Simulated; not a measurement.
# Simulated STM of Ta2NOS MXene, 2 layers, AB, part 3 of 3

Wanted: filled- and empty-state images of Ta2NOS MXene, 2 layers, AB.

Plane-wave DFT, PBE-D4, built-in PAW (the session's first sound run).

So far. Step 2 (Relaxing the slab): The lattice constant a goes from 3.155 to 3.197 Å.

### 3. Band densities for the images (continued)

Level of this step: plane-wave DFT, PBE-D4, built-in PAW; Tersoff-Hamann images.

Band density in the ca plane at fractional y = 0.333, with atoms of Ta and O and S within 0.2 Å of it.

Values in Å⁻³, 5 rows by 16 columns, each cell a mean:
```
0.07 0.01 0.03 0.18 0.12 0.05 0.08 0.11 0.06 0.01 0.00 0.00 0.00 0.00 0.00 0.00
0.35 0.04 0.06 0.13 0.07 0.03 0.12 0.11 0.12 0.01 0.00 0.00 0.00 0.00 0.00 0.00
0.07 0.02 0.04 0.18 0.12 0.05 0.08 0.11 0.07 0.01 0.00 0.00 0.00 0.00 0.00 0.00
0.02 0.00 0.01 0.05 0.08 0.08 0.04 0.04 0.02 0.01 0.00 0.00 0.00 0.00 0.00 0.00
0.02 0.00 0.01 0.04 0.08 0.08 0.04 0.04 0.01 0.01 0.00 0.00 0.00 0.00 0.00 0.00
```
Columns run along c (16.0 Å, from fractional 0.44 to 0.97 of the cell), rows up along a (3.2 Å). Atoms in or near the plane, at fractional coordinates: O at (0.45, 0.67), S at (0.55, 0.67), Ta at (0.68, 0.67).

By hand: a state at energy E under a flat barrier decays with κ = 0.512 √(barrier in eV) Å⁻¹. For the window at +1.2 V the mean barrier is 5.02 − (+0.60) = 4.42 eV, so κ = 1.08 Å⁻¹ for states at the zone centre; the fit gives 1.21 Å⁻¹. It is larger, as for states with momentum along the surface, which decay faster.

Over the biases and setpoints the corrugation runs from 0.045 to 0.42 Å.

### 4. The same run with other settings

A run with a changed input: it repeats the earlier run that gave the images with kpoints.mp_grid.grid from [24, 24, 1] to [6, 6, 1]; its output block differs too.

Contents of input.yaml:

```yaml
crystal:
  lattice:
    - [3.1974763605, 0.0, 0.0]
    - [-1.5987381802, 2.7690957562, 0.0]
    - [0.0, 0.0, 30.2888135217]
  atoms:
    - { symbol: S, position: [0.3333333333, 0.6666666667, 0.2806316594] }
    - { symbol: Ta, position: [0.6666666667, 0.3333333333, 0.3340557267] }
    - { symbol: "N", position: [0.0, 0.0, 0.3750076189] }
    - { symbol: Ta, position: [0.3333333333, 0.6666666667, 0.4115573063] }
    - { symbol: O, position: [0.6666666667, 0.3333333333, 0.4459555975] }
    - { symbol: S, position: [0.6666666667, 0.3333333333, 0.5539922227] }
    - { symbol: Ta, position: [0.0, 0.0, 0.6073857233] }
    - { symbol: "N", position: [0.3333333333, 0.6666666667, 0.6483435816] }
    - { symbol: Ta, position: [0.6666666667, 0.3333333333, 0.6849119222] }
    - { symbol: O, position: [0.0, 0.0, 0.7193683406] }
kpoints:
  mp_grid: { grid: [6, 6, 1] }
hamiltonian:
  xc: pbe
  dispersion: d4
scf:
  occupations: { method: fermi_dirac, width: 0.05 }
  convergence: { dr2_threshold: 1.0e-09 }
  n_extra_bands: 18
efield:
  axis: 3
  dipole_correction: true
  ramp_position: 0.97
  ramp_width: 0.06
output:
  band_densities: [{ e_range: [-2.0, 0] }, { e_range: [0, 2.0] }]
  write_potential: true
  write_density: true
  volumetric_format: npy
```

Launch:

```
$ dft run input.yaml --threads 4 --pin off --max-ram 6144MiB --backend cpu --events-out ev --progress --plain --runs-dir out
```

Numbers of over 12 decimals in the logs are rounded to 6 here.

What it wrote:

```text
[...]
Crystal: 10 atoms, lattice volume = 268.181 Å³
Basis set: ecut = 420 eV, 5297 PW (Γ)
Bands: 61, of which v1, the nominal top of the filled ones, is band 43 counted from 1 (42 counted from 0)
Symmetry: 6 space group operations
[...]
k-points: 7 of 36 (time reversal used)
[...]
SCF iter   1: F=—  HF=-43447.456765 eV  |F-HF|=—  |Δ(HF+E_count)|=         —  Δρ=4.21e-3  dr2=9.26e-2  ethr=1.77e-3  p=0.004 e·Å  D=2.71e-3 V/Å  ΔV_dip=-0.08 eV  dr2_dipole=3.77e-5  V_vac-E_F(+/−)=5.16/5.24 eV  ⟨swp⟩=8.1  Hψ=2103  notcnv=0  defer=42
[...]
SCF iter   9: F=-43447.447103 eV  HF=-43447.447103 eV  |F-HF|=1.46e-11  |Δ(HF+E_count)|=   2.63e-9  Δρ=2.54e-7  dr2=2.63e-10  ethr=1.16e-12  p=0.004 e·Å  D=2.44e-3 V/Å  ΔV_dip=-0.07 eV  dr2_dipole=2.25e-12  V_vac-E_F(+/−)=4.85/4.93 eV  ⟨swp⟩=15.1  Hψ=1780  notcnv=0
SCF 1 converged in 9 iterations: F = -43447.447103 eV  dr2 = 2.63e-10
[...]
SCF converged after 9 iterations
Free energy (F): -43447.447103 eV
[...]
Internal energy: -43447.417375 eV  (E = F + TS)
E sigma→0 (E₀):  -43447.432239 eV
Entropy (-TS):   -0.029728 eV (-2.973 meV/atom)
Fermi energy:    5.102896 eV
Dipole field:    D = 0.002438 V/Å  (p = 0.003613 e·Å, saw-weighted, corrected)
Work function:   Φ+ = 4.8543 eV   Φ− = 4.9281 eV
[...]
--- Band table (eV; the first three rows and the last of 7) ---
  k-point 0: bands = [... 39 lower, 3.2862, 3.7938, 3.7938, 3.7956, 3.7956, 4.3306, 4.3780, 5.8994, ... 14 higher]
  k-point 1: bands = [... 39 lower, 2.7259, 3.3266, 3.3877, 4.7483, 4.7573, 5.0513, 5.1049, 6.1331, ... 14 higher]
  k-point 2: bands = [... 39 lower, 2.5553, 2.5719, 2.7021, 5.8286, 5.8846, 5.8956, 5.8996, 6.2011, ... 14 higher]
  k-point 6: bands = [... 39 lower, 1.1421, 4.5146, 4.5229, 5.2458, 5.2461, 5.5071, 5.5121, 7.1696, ... 14 higher]
--- Band densities, each state counted as filled ---
  window                                       electrons  max residual (eV)  cut levels
  e_range: [-2, 0]                              5.111111             3.0e-6           0
  e_range: [0, 2]                              12.111111             2.6e-4           0
```

Wall time 3.5 s (4 threads of Arm Neoverse V2, shared host); peak memory 0.69 GiB.

```
                                    quantity  this run  earlier run  difference
              work function, upper face (eV)     4.854        5.024       -0.17
              work function, lower face (eV)     4.928        5.083       -0.15
               dipole along the normal (e·Å)  0.003613     0.002876      7.4e-4
                decay constant at -2 V (Å⁻¹)     1.352        1.383      -0.031
corrugation at -2 V, setpoint from 2.5 Å (Å)    0.3411       0.3618      -0.021
                decay constant at +2 V (Å⁻¹)     1.069        1.105      -0.035
corrugation at +2 V, setpoint from 2.5 Å (Å)    0.3292       0.3381     -0.0089
```

What moves beyond 0.01 in its unit (for the dipole 0.5 % and 5e-5 e·Å, for corrugations under 0.1 Å a tenth of their size): work function, upper face (-0.17 eV), work function, lower face (-0.155 eV), dipole along the normal (+0.000737 e·Å), decay constant at +2 V (-0.0353 Å⁻¹) and decay constant at -2 V (-0.0306 Å⁻¹), among others.

The change shows in the results, which are not taken further.

### 5. The same run with other settings: scf.initial_density.chi_scale = 0.0 and accuracy = "medium"

Another changed input: it repeats the earlier run that gave the images with scf.initial_density.chi_scale to 0.0 and accuracy to medium; its output block differs too.

Edit input.yaml of step 4 so:

```diff
@@ -17,3 +17,3 @@
 kpoints:
-  mp_grid: { grid: [6, 6, 1] }
+  mp_grid: { grid: [24, 24, 1] }
 hamiltonian:
@@ -25,2 +25,3 @@
   n_extra_bands: 18
+  initial_density: { chi_scale: 0.0 }
 efield:
@@ -35 +36,2 @@
   volumetric_format: npy
+accuracy: medium
```

What it wrote:

```text
[...]
Crystal: 10 atoms, lattice volume = 268.181 Å³
Basis set: ecut = 420 eV, 5297 PW (Γ)
Bands: 61, of which v1, the nominal top of the filled ones, is band 43 counted from 1 (42 counted from 0)
Symmetry: 6 space group operations
[...]
k-points: 61 of 576 (time reversal used)
[...]
SCF iter   1: F=—  HF=-43454.990374 eV  |F-HF|=—  |Δ(HF+E_count)|=         —  Δρ=9.32e-2  dr2=2.83e1  ethr=3.10e-3  p=-0.000 e·Å  D=-3.24e-4 V/Å  ΔV_dip=0.01 eV  dr2_dipole=3.39e-2  V_vac-E_F(+/−)=6.34/6.34 eV  ⟨swp⟩=8.0  Hψ=18159  notcnv=0  defer=193
[...]
SCF iter  11: F=-43447.504919 eV  HF=-43447.504919 eV  |F-HF|=3.20e-10  |Δ(HF+E_count)|=   2.29e-9  Δρ=4.78e-7  dr2=5.57e-10  ethr=1.16e-12  p=0.003 e·Å  D=1.94e-3 V/Å  ΔV_dip=-0.06 eV  dr2_dipole=1.01e-11  V_vac-E_F(+/−)=5.02/5.08 eV  ⟨swp⟩=14.8  Hψ=20764  notcnv=0
SCF 1 converged in 11 iterations: F = -43447.504919 eV  dr2 = 5.57e-10
[...]
SCF converged after 11 iterations
Free energy (F): -43447.504919 eV
[...]
Internal energy: -43447.484307 eV  (E = F + TS)
E sigma→0 (E₀):  -43447.494613 eV
Entropy (-TS):   -0.020613 eV (-2.061 meV/atom)
Fermi energy:    4.946840 eV
Dipole field:    D = 0.001942 V/Å  (p = 0.002878 e·Å, saw-weighted, corrected)
Work function:   Φ+ = 5.0242 eV   Φ− = 5.0830 eV
[...]
--- Band table (eV; the first three rows and the last of 61) ---
  k-point 0: bands = [... 39 lower, 3.2742, 3.7807, 3.7807, 3.7813, 3.7813, 4.3202, 4.3682, 5.8893, ... 14 higher]
  k-point 1: bands = [... 39 lower, 3.1548, 3.8445, 3.8484, 3.9273, 3.9325, 4.3769, 4.4282, 5.9049, ... 14 higher]
  k-point 2: bands = [... 39 lower, 2.9673, 3.7764, 3.7886, 4.1987, 4.2061, 4.5682, 4.6219, 5.9687, ... 14 higher]
  k-point 60: bands = [... 39 lower, 1.1369, 4.4996, 4.5094, 5.2367, 5.2378, 5.5010, 5.5046, 7.1590, ... 14 higher]
--- Band densities, each state counted as filled ---
  window                                       electrons  max residual (eV)  cut levels
  e_range: [-2, 0]                              5.486111             5.2e-6           0
  e_range: [0, 2]                              10.736111             4.1e-4           0
```

It took 35 s on 4 threads; peak memory 1.4 GiB.

Numbers from this step:

```
dipole along the normal        : 0.002878 e·Å
step between the vacuum levels : -0.05881 eV
```

Tip height over the top atom over a1 and a2. Constant current at the density 4.176e-05 e/Å^3, sample bias -2 V.

Ten even steps from '0' (2.33 Å) to '9' (2.69 Å):
```
999887653221122356788999
998876543211123456788999
988765432111123456788999
887654321101123456788888
776543211001123456778888
665432100000123456677777
554321000000123455666666
433211000001123345555555
322110000001122334444443
221100000001122233333332
111111001111112222222222
111111111111111111211111
122222222221111111111111
223333333222111100011112
334444443322111000011122
455555554332110000011233
566666655432110000112345
677777665432210001223456
788887765432111111234567
888888765432111112345678
999988765432111123456788
999988765432111234567889
999988765322112235678899
999987654321112345678999
```
Columns: a1 from 0 to 0.958; rows upwards: a2 from 0 to 0.958.

Tip height over the top atom over a1 and a2. Constant current at the density 1.002e-04 e/Å^3, sample bias +2 V.

Values in Å, 12 rows by 16 columns, each cell a mean:
```
2.45 2.45 2.44 2.44 2.44 2.45 2.46 2.47 2.47 2.46 2.45 2.44 2.44 2.44 2.45 2.46
2.45 2.44 2.42 2.40 2.40 2.40 2.40 2.40 2.40 2.40 2.40 2.41 2.43 2.45 2.46 2.46
2.46 2.43 2.40 2.38 2.36 2.35 2.35 2.35 2.36 2.38 2.41 2.43 2.46 2.47 2.48 2.47
2.47 2.44 2.40 2.37 2.34 2.33 2.33 2.35 2.38 2.42 2.46 2.49 2.51 2.52 2.52 2.50
2.50 2.46 2.41 2.37 2.34 2.34 2.36 2.39 2.44 2.48 2.53 2.55 2.57 2.57 2.56 2.54
2.51 2.46 2.41 2.37 2.35 2.37 2.41 2.46 2.51 2.55 2.59 2.61 2.62 2.61 2.59 2.56
2.50 2.45 2.40 2.38 2.38 2.42 2.47 2.52 2.57 2.61 2.64 2.65 2.65 2.63 2.60 2.56
2.48 2.44 2.40 2.40 2.43 2.47 2.52 2.57 2.62 2.64 2.66 2.66 2.65 2.63 2.58 2.54
2.46 2.43 2.42 2.43 2.47 2.50 2.56 2.60 2.63 2.65 2.66 2.65 2.63 2.60 2.55 2.51
2.45 2.44 2.44 2.46 2.49 2.52 2.57 2.60 2.62 2.63 2.63 2.62 2.59 2.56 2.51 2.48
2.45 2.45 2.46 2.47 2.49 2.52 2.55 2.58 2.59 2.59 2.58 2.56 2.53 2.50 2.48 2.46
2.46 2.46 2.46 2.46 2.48 2.49 2.52 2.53 2.54 2.53 2.51 2.50 2.47 2.46 2.46 2.46
```
Columns: a1 from 0 to 0.958; rows upwards: a2 from 0 to 0.958.

```
                                    quantity  this run  earlier run  difference
              work function, upper face (eV)     5.024        5.024      1.5e-5
              work function, lower face (eV)     5.083        5.083      5.5e-5
               dipole along the normal (e·Å)  0.002878     0.002876      2.0e-6
                decay constant at -2 V (Å⁻¹)     1.383        1.383     -6.4e-6
corrugation at -2 V, setpoint from 2.5 Å (Å)    0.3618       0.3618      3.8e-6
                decay constant at +2 V (Å⁻¹)     1.105        1.105     -4.4e-5
corrugation at +2 V, setpoint from 2.5 Å (Å)    0.3381       0.3381     -1.7e-5
```

Nothing in the table moves by 0.01 in its unit (for the dipole 0.5 % and 5e-5 e·Å). The run took 11 SCF cycles against 9.

### 6. Outcome

```yaml
work_function: 5.02 eV
filled_states_sample_bias_minus_1p2_v_setpoint_the_mean_density_at_2p5_a: corrugation 0.38 Å, highest over O
filled_states_sample_bias_minus_1p2_v_setpoint_the_mean_density_at_4_a: corrugation 0.095 Å, highest over O
filled_states_sample_bias_minus_2_v_setpoint_the_mean_density_at_2p5_a: corrugation 0.36 Å, highest over O
filled_states_sample_bias_minus_2_v_setpoint_the_mean_density_at_4_a: corrugation 0.12 Å, highest over O
filled_states_sample_bias_minus_2p8_v_setpoint_the_mean_density_at_2p5_a: corrugation 0.37 Å, highest over O
filled_states_sample_bias_minus_2p8_v_setpoint_the_mean_density_at_4_a: corrugation 0.13 Å, highest over O
empty_states_sample_bias_plus_1p2_v_setpoint_the_mean_density_at_2p5_a: corrugation 0.42 Å, highest over Ta
empty_states_sample_bias_plus_1p2_v_setpoint_the_mean_density_at_4_a: corrugation 0.10 Å, highest over Ta
empty_states_sample_bias_plus_2_v_setpoint_the_mean_density_at_2p5_a: corrugation 0.34 Å, highest over Ta
empty_states_sample_bias_plus_2_v_setpoint_the_mean_density_at_4_a: corrugation 0.087 Å, highest over Ta
empty_states_sample_bias_plus_2p8_v_setpoint_the_mean_density_at_2p5_a: corrugation 0.28 Å, highest over Ta
empty_states_sample_bias_plus_2p8_v_setpoint_the_mean_density_at_4_a: corrugation 0.045 Å, highest over Ta
```

In words: The bright spots lie over O in the filled states and over Ta in the empty states, with corrugations from 0.045 to 0.42 Å. Filled states show O and empty states show Ta: the contrast follows the local density of states, not the height of the atoms alone. Between 3 and 5 Å the density falls as exp(−2κz) with κ from 0.91 to 1.40 Å⁻¹, so the current drops by a factor of 6.2 to 17 per ångström. The Tersoff-Hamann model takes an s-wave tip and leaves out forces between tip and sample. Images nearer than 3 Å are at the edge of what it can describe. The first relaxation ran with spin and lost its moment, and the later runs have none; other magnetic states were not tried. Spin-orbit coupling is left out, which matters for the bands of elements this heavy. The MXene's terminations sit over the metal atoms of its far layer; the site over carbon or nitrogen, which some compounds prefer, was not run.

[Logs are printed without paths, hosts, clocks, repeated set-up lines and the standing remarks that a program may print on its own settings, such as how far it seeks lower states.]

[Hosts, paths, dates, database ids (printed as entryN), source tags and the programs' standing remarks are cut or masked in the printed files.]
